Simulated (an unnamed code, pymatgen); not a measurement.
## From a powder pattern to the unit cell

A single-phase powder gives the lines below with Cu Kα (mean) X-rays, λ = 1.54184 Å. It contains Cd, S and H.

Calculated pattern (pymatgen): kinematic powder X-ray diffraction, neutral independent atoms without anomalous dispersion, Lorentz-polarisation factor of an unpolarised beam without monochromator, isotropic B of 0.22 Å² (Cd), 0.26 Å² (S) and 0.41 Å² (H). In this Laue class inequivalent planes fall at the same angle; a line is named by one strong member, which may differ between radiations. Listed are lines of intensity 0.1 or more between 10° and 70°.

| 2θ (°) | I |
| --- | --- |
| 15.665 | 76.8 |
| 24.929 | 30.5 |
| 29.578 | 100.0 |
| 31.632 | 2.7 |
| 40.689 | 55.5 |
| 43.906 | 34.3 |
| 46.895 | 26.6 |
| 48.262 | 1.7 |
| 51.148 | 4.5 |
| 53.831 | 16.6 |
| 55.071 | 20.0 |
| 55.116 | 3.5 |
| 61.397 | 15.1 |
| 66.062 | 2.5 |
| 67.281 | 3.5 |
| 69.648 | 3.3 |

**Task.** Index the lines, give the cell and say what the absences tell of the space group.

A cell with hexagonal axes accounts for every line: 1/d² = 4(h² + hk + k²)/(3a²) + l²/c². Least squares over the listed lines gives 4/(3a²) = 0.078387 and 1/c² = 0.031247 Å⁻².

| 2θ (°) | 1/d² obs | hkl | 1/d² calc |
| --- | --- | --- | --- |
| 15.665 | 0.03125 | 001 | 0.03125 |
| 24.929 | 0.07838 | 100 | 0.07839 |
| 29.578 | 0.10963 | 011 | 0.10963 |
| 31.632 | 0.12499 | 002 | 0.12499 |
| 40.689 | 0.20338 | 012 | 0.20337 |
| 43.906 | 0.23516 | 110 | 0.23516 |
| 46.895 | 0.26641 | 111 | 0.26641 |
| 48.262 | 0.28123 | 003 | 0.28122 |
| 51.148 | 0.31354 | 200 | 0.31355 |
| 53.831 | 0.34479 | 201 | 0.34479 |
| 55.071 | 0.35960 | 103 | 0.35961 |
| 55.116 | 0.36015 | 112 | 0.36015 |
| 61.397 | 0.43854 | 202 | 0.43853 |
| 66.062 | 0.49994 | 004 | 0.49995 |
| 67.281 | 0.51638 | 113 | 0.51638 |
| 69.648 | 0.54871 | 210 | 0.54871 |

Cell: a = 4.1243 Å, c = 5.6571 Å; volume 83.3 Å³.

In the true structure no condition holds for general hkl: the lattice is primitive. The space group sets no further condition on zones or rows. Absences alone leave P3, P-3, P312, P321, P3m1, P31m, P-31m, P-3m1, P6, P-6, P6/m, P622, P6mm, P-6m2, P-62m and P6/mmm; intensities must choose among them.

The lines alone don't give the cell's content. In the model, 1 formula unit of CdH2S2 fills the cell, 16.7 Å³ a site, density 3.56 g/cm³.

Structure used (CdH2S2, P-3m1 (no. 164)):

```
site  atom    x    y       z
  1a    Cd    0    0       0
  2d     S  1/3  2/3  0.2206
  2d     H  1/3  2/3  0.4615
```

The structure is made up (other elements in a known structure type) and was relaxed with DFT (PBEsol) in that symmetry; it need not be stable.

Measured cost of the runs behind these results (CdH2S2), all on 4 threads of Arm Neoverse V2, shared host:

| program | run | level | atoms | k-mesh | cutoff | wall time |
| --- | --- | --- | --- | --- | --- | --- |
| pymatgen | X-ray powder pattern | – | – | – | – | 1.2 s |
| unnamed code | cell relaxation | PBEsol | 5 | 8×8×5 | 420 eV | 6.7 s |

[Logs are printed without paths, hosts, clocks, repeated set-up lines and the standing remarks that a program may print on its own settings, such as how far it seeks lower states.]

[A formula made up here can match a known compound.]
